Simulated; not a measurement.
# 2H-MoSSe bilayer (AA) in a perpendicular field, part 4 of 4

Wanted: the out-of-plane response of the 2H-MoSSe bilayer (AA). A positive field points along +c.

Plane-wave DFT, PBE-D3(BJ), built-in PAW (the session's first sound run).

So far. Step 12 (Response, atoms relaxed): The induced dipole is that of a conductor 10.88 Å thick. Step 13 (With spin-orbit coupling, k-mesh 12×12×1): The gap is 0.90 eV. The band edges sampled here don't span that gap, so no ionisation energy or affinity is read off.

## 15. With spin-orbit coupling, k-mesh 12×12×1, field -0.2 V/Å

This step: plane-wave DFT, PBE, fully relativistic PAW with spin-orbit coupling.

The same in a field along the normal.

Input file input.yaml:

```yaml
crystal:
  lattice:
    - [3.2146139644, 0.0, 0.0]
    - [-1.6073069822, 2.7839373565, 0.0]
    - [0.0, 0.0, 28.0661194744]
  atoms:
    - { symbol: Se, position: [0.3333333333, 0.6666666667, 0.320671335] }
    - { symbol: Mo, position: [0.0, 0.0, 0.3816046014] }
    - { symbol: S, position: [0.3333333333, 0.6666666667, 0.4361923438] }
    - { symbol: Se, position: [0.3333333333, 0.6666666667, 0.5637582222] }
    - { symbol: Mo, position: [0.0, 0.0, 0.6246659311] }
    - { symbol: S, position: [0.3333333333, 0.6666666667, 0.679328665] }
kpoints:
  mp_grid: { grid: [12, 12, 1] }
  band_path: { path: [[0, 0, 0], [0.12, 0, 0]], npoints: 24 }
hamiltonian:
  xc: pbe
  pseudopotentials: { kind: paw_fr }
magnetization:
  noncollinear: true
  spin_orbit: true
scf:
  occupations: { method: fermi_dirac, width: 0.02585 }
  convergence: { dr2_threshold: 1.0e-09 }
efield:
  axis: 3
  dipole_correction: true
  ramp_position: 0.9555
  ramp_width: 0.0837
  amplitude: -0.2
output:
  write_potential: true
  write_density: true
  volumetric_format: npy
```

The run is started by

```bash
dft run input.yaml --threads 4 --pin off --max-ram 6144MiB --backend cpu --events-out ev --progress --plain --runs-dir out
```

Numbers of over 12 decimals in the logs are rounded to 6 here.

The log of the run:

```text
[...]
Crystal: 6 atoms, lattice volume = 251.172 Å³
Basis set: ecut = 420 eV, 4989 PW (Γ)
Bands: 88, of which v1, the nominal top of the filled ones, is band 72 counted from 1 (71 counted from 0)
Symmetry: 6 space group operations + 6 with time reversal
[...]
k-points: 19 of 144 (time reversal used)
[...]
k-point 0: bands = [... 68 lower, 1.7681, 1.7681, 2.2527, 2.2527, 4.6323, 4.6323, 4.7216, 4.7216, ... 12 higher]
  k-point 1: bands = [... 68 lower, 1.7825, 1.8051, 2.1898, 2.1947, 4.4730, 4.5126, 4.6085, 4.6204, ... 12 higher]
  k-point 2: bands = [... 68 lower, 1.6459, 1.6512, 1.9403, 1.9511, 3.9505, 3.9574, 4.2647, 4.2759, ... 12 higher]
  k-point 18: bands = [... 68 lower, 1.7252, 1.8922, 2.1441, 2.3111, 3.4770, 3.4904, 3.8978, 3.9110, ... 12 higher]
[key lines of the parts left out:]
SCF converged after 16 iterations
Magnetization: |M| = 0.0000 μB,  M = (+0.0000, +0.0000, +0.0000) μB
Free energy (F): -22661.623318 eV
Fermi energy:    2.875652 eV
Dipole field:    D = -0.129088 V/Å  (p = -0.179182 e·Å, saw-weighted, corrected)
```

The job ended after 69 s (4 threads of Intel Xeon Platinum 8488C (Sapphire Rapids), shared host; peak memory 2.3 GiB).

This step gave:

| Quantity | Value |
| --- | --- |
| gap on the k-mesh | 1.166 eV |
| dipole along the normal | -0.1792 e·Å |
| gap along the path | 2.017 eV |
| smallest direct gap along the path | 2.154 eV |
| gap, the smaller of path and mesh | 1.166 eV |

The dipole is -0.179 e·Å, and the gap 1.166 eV.

## 16. Spin splitting near the zone centre, field -0.2 V/Å

This step: plane-wave DFT, PBE, fully relativistic PAW with spin-orbit coupling; spin splitting near the zone centre.

Numbers from this step:

```yaml
largest_split_over_2k_that_stays_linear_in_k: 0.4490 eV Å
```

## 17. Varying the input

This step: plane-wave DFT, PBE-D3(BJ), built-in PAW, but for the change named below.

A run with a changed input: it repeats the earlier run at 0.03 V/Å with scf.occupations.width from 0.02585 removed, scf.occupations.method from fermi_dirac to tetrahedron_uncorrected and hamiltonian.xc from pbe to revpbe.

input.yaml, the sections that differ from step 15:

```yaml
kpoints:
  mp_grid: { grid: [18, 18, 1] }
  band_path:
    path: [[0, 0, 0], [0.5, 0, 0], [0.33333333, 0.33333333, 0], [0, 0, 0]]
    npoints: 16
hamiltonian:
  xc: revpbe
  dispersion: d3bj
scf:
  occupations: { method: tetrahedron_uncorrected }
  convergence: { dr2_threshold: 1.0e-10 }
efield:
  axis: 3
  dipole_correction: true
  ramp_position: 0.97
  ramp_width: 0.06
  amplitude: 0.03
# crystal, output: as in step 15
# magnetization: removed
```

The log of the run:

```text
[...]
Crystal: 6 atoms, lattice volume = 251.172 Å³
Basis set: ecut = 420 eV, 4989 PW (Γ)
Bands: 44, of which v1, the nominal top of the filled ones, is band 36 counted from 1 (35 counted from 0)
Symmetry: 6 space group operations
[...]
k-points: 37 of 324 (time reversal used)
[...]
SCF iter   1: F=—  HF=-22689.178821 eV  |F-HF|=—  |Δ(HF+E_count)|=         —  Δρ=5.27e-2  dr2=1.06e1  ethr=3.10e-3  p=0.018 e·Å  D=1.33e-2 V/Å  ΔV_dip=-0.37 eV  dr2_dipole=1.60e-1  V_vac-E_F(+/−)=6.01/5.61 eV  ⟨swp⟩=9.6  Hψ=7414  notcnv=0
[...]
SCF iter  17: F=-22686.803539 eV  HF=-22686.803539 eV  |F-HF|=2.91e-11  |Δ(HF+E_count)|=  2.55e-11  Δρ=1.31e-7  dr2=3.62e-11  ethr=1.00e-12  p=-0.057 e·Å  D=-4.09e-2 V/Å  ΔV_dip=1.15 eV  dr2_dipole=3.60e-14  V_vac-E_F(+/−)=6.10/4.18 eV  ⟨swp⟩=7.7  Hψ=3964  notcnv=0
SCF 1 converged in 17 iterations: F = -22686.803539 eV  dr2 = 3.62e-11
[...]
SCF converged after 17 iterations
Stability not checked: this state was not tested for a lower state beside it, because the mixer in use, unlike msr1, does not test its closes by its own steps (another_mixer; see scf.mixing.algorithm and scf.lower_state_search)
Free energy (F): -22686.803539 eV
[...]
Internal energy: -22686.803539 eV  (E = F + TS)
E sigma→0 (E₀):  -22686.803539 eV
Fermi energy:    2.467662 eV
Dipole field:    D = -0.040873 V/Å  (p = -0.056735 e·Å, saw-weighted, corrected)
Work function:   not extracted (applied field tilts the vacuum); planar V_es + V_field profile in the machine report
[...]
--- Band table (eV; the first three rows and the last of 37) ---
  k-point 0: bands = [... 32 lower, 1.3262, 1.3262, 1.7745, 2.4568, 4.6084, 4.6084, 4.9493, 4.9493, ... 4 higher]
  k-point 1: bands = [... 32 lower, 1.2609, 1.3051, 1.8091, 2.4353, 4.5266, 4.6623, 4.7464, 4.9065, ... 4 higher]
  k-point 2: bands = [... 32 lower, 1.1008, 1.2506, 1.8205, 2.3544, 4.2696, 4.4188, 4.6417, 4.9526, ... 4 higher]
  k-point 36: bands = [... 32 lower, -0.4625, 0.3405, 1.7279, 2.4677, 3.4059, 4.1486, 4.5195, 5.0945, ... 4 higher]
```

It took 27 s on 4 threads; peak memory 0.86 GiB; 63 s of CPU time.

Numbers from this step:

* gap on the k-mesh: 0.9382 eV
* dipole along the normal: -0.05673 e·Å
* gap along the path: 0.9382 eV
* smallest direct gap along the path: 0.9382 eV
* gap, the smaller of path and mesh: 0.9382 eV

The electronic bands at the labelled points (eV, zero at the Fermi level):

```
  point  band 33  band 34  band 35  band 36  band 37  band 38  band 39  band 40
      Γ    -1.14    -1.14    -0.69    -0.01     2.14     2.14     2.48     2.48
halfway    -1.63    -1.38    -1.20    -0.69     1.19     1.65     1.87     2.32
      M    -1.43    -1.34    -0.69    -0.62     1.45     1.85     2.19     2.58
halfway    -2.28    -1.90    -0.97    -0.23     1.32     2.06     2.14     2.57
      K    -2.93    -2.13    -0.74     0.00     0.94     1.68     2.05     2.63
halfway    -1.77    -1.44    -1.06    -0.60     0.97     1.63     1.65     2.07
      Γ    -1.14    -1.14    -0.69    -0.01     2.14     2.14     2.48     2.48
```

```
                               quantity  this run  earlier run  difference
          dipole along the normal (e·Å)  -0.05673     -0.05544     -0.0013
                gap along the path (eV)    0.9382       0.9565      -0.018
smallest direct gap along the path (eV)    0.9382       0.9565      -0.018
                 gap on the k-mesh (eV)    0.9382       0.9565      -0.018
```

What moves beyond 0.01 in its unit (for the dipole 0.5 % and 5e-5 e·Å): dipole along the normal (-0.00129 e·Å), gap along the path (-0.0182 eV), smallest direct gap along the path (-0.0182 eV) and gap on the k-mesh (-0.0182 eV).

## 18. The same run with other settings

This step: plane-wave DFT, PBE-D3(BJ), built-in PAW.

Another changed input: it repeats the earlier run at 0.03 V/Å with kpoints.mp_grid.grid from [18, 18, 1] to [6, 6, 1] and scf.algorithm to density_mixing.

Edit input.yaml of step 17 so:

```diff
@@ -13,3 +13,3 @@
 kpoints:
-  mp_grid: { grid: [18, 18, 1] }
+  mp_grid: { grid: [6, 6, 1] }
   band_path:
@@ -18,7 +18,8 @@
 hamiltonian:
-  xc: revpbe
+  xc: pbe
   dispersion: d3bj
 scf:
-  occupations: { method: tetrahedron_uncorrected }
+  occupations: { method: fermi_dirac, width: 0.02585 }
   convergence: { dr2_threshold: 1.0e-10 }
+  algorithm: density_mixing
 efield:
```

The log of the run:

```text
[...]
Crystal: 6 atoms, lattice volume = 251.172 Å³
Basis set: ecut = 420 eV, 4989 PW (Γ)
Bands: 44, of which v1, the nominal top of the filled ones, is band 36 counted from 1 (35 counted from 0)
Symmetry: 6 space group operations
[...]
k-points: 7 of 36 (time reversal used)
[...]
SCF iter   1: F=—  HF=-22663.625276 eV  |F-HF|=—  |Δ(HF+E_count)|=         —  Δρ=5.31e-2  dr2=1.08e1  ethr=3.10e-3  p=0.018 e·Å  D=1.33e-2 V/Å  ΔV_dip=-0.37 eV  dr2_dipole=1.52e-1  V_vac-E_F(+/−)=5.39/4.99 eV  ⟨swp⟩=11.0  Hψ=1467  notcnv=0
[...]
SCF iter  16: F=-22661.163467 eV  HF=-22661.163467 eV  |F-HF|=4.73e-11  |Δ(HF+E_count)|=  1.38e-10  Δρ=6.42e-8  dr2=3.93e-11  ethr=1.00e-12  p=-0.055 e·Å  D=-3.97e-2 V/Å  ΔV_dip=1.11 eV  dr2_dipole=4.65e-12  V_vac-E_F(+/−)=5.72/3.84 eV  ⟨swp⟩=11.0  Hψ=998  notcnv=0
SCF 1 converged in 16 iterations: F = -22661.163467 eV  dr2 = 3.93e-11
[...]
SCF converged after 16 iterations
Free energy (F): -22661.163467 eV
[...]
Internal energy: -22661.163467 eV  (E = F + TS)
E sigma→0 (E₀):  -22661.163467 eV
Fermi energy:    2.841572 eV
Dipole field:    D = -0.039723 V/Å  (p = -0.055138 e·Å, saw-weighted, corrected)
Work function:   not extracted (applied field tilts the vacuum); planar V_es + V_field profile in the machine report
[...]
--- Band table (eV; the first three rows and the last of 7) ---
  k-point 0: bands = [... 32 lower, 1.2335, 1.2335, 1.6922, 2.3618, 4.5382, 4.5382, 4.8781, 4.8781, ... 4 higher]
  k-point 1: bands = [... 32 lower, 0.8632, 1.0480, 1.6073, 2.0874, 3.7962, 4.2177, 4.3677, 4.6678, ... 4 higher]
  k-point 2: bands = [... 32 lower, 0.6237, 0.8928, 1.3434, 1.4428, 3.7207, 3.8529, 4.4330, 4.5726, ... 4 higher]
  k-point 6: bands = [... 32 lower, -0.5257, 0.2624, 1.6504, 2.3694, 3.3283, 4.0502, 4.4238, 5.0191, ... 4 higher]
```

The job ended after 19 s (4 threads; peak memory 0.71 GiB; 25 s of CPU time).

```csv
quantity,this run,earlier run,difference
dipole along the normal (e·Å),-0.05514,-0.05544,3.0e-4
gap along the path (eV),0.9590,0.9565,0.0025
smallest direct gap along the path (eV),0.9590,0.9565,0.0025
gap on the k-mesh (eV),0.9590,0.9565,0.0025
```

What moves beyond 0.01 in its unit (for the dipole 0.5 % and 5e-5 e·Å): dipole along the normal (+0.000302 e·Å).

The change shows in the results, which are not taken further.

## 19. Summary of results

| Quantity | Value |
| --- | --- |
| gap without field | 0.996 eV |
| ionisation energy, upper face | 6.00 eV |
| electron affinity, upper face | 5.01 eV |
| step between the vacuum levels | 1.45 eV |
| equivalent conductor thickness, atoms held | 10.9 Å |
| equivalent conductor thickness, atoms relaxed | 10.9 Å |
| largest split over 2k that stays linear in k at 0 V/Å | 0.611 eV Å |
| largest split over 2k that stays linear in k at -0.2 V/Å | 0.449 eV Å |

In words: The induced dipole equals that of a perfect conductor 10.87 Å thick, while the outer atoms lie 10.07 Å apart; an out-of-plane ε follows only once a thickness t is chosen, by 1 − 1/ε = 10.87 Å / t. The two faces differ: the vacuum level above lies 1.45 eV higher than the one below. The gap goes from 1.00 eV to 1.30 eV at -0.25 V/Å. With the field reversed the gap is 0.67 eV at 0.25 V/Å. Semilocal functionals give gaps that are too small, and excitons are not included. The field series itself is without spin-orbit coupling.

[Logs are printed without paths, hosts, clocks, repeated set-up lines and the standing remarks that a program may print on its own settings, such as how far it seeks lower states.]

[Hosts, paths, dates, database ids (printed as entryN), source tags and the programs' standing remarks are cut or masked in the printed files.]

[Maps of the electrostatic potential energy from the program leave out the sawtooth potential of an applied field or a dipole correction, so their vacuum need not be flat; planar profiles and work functions include it.]
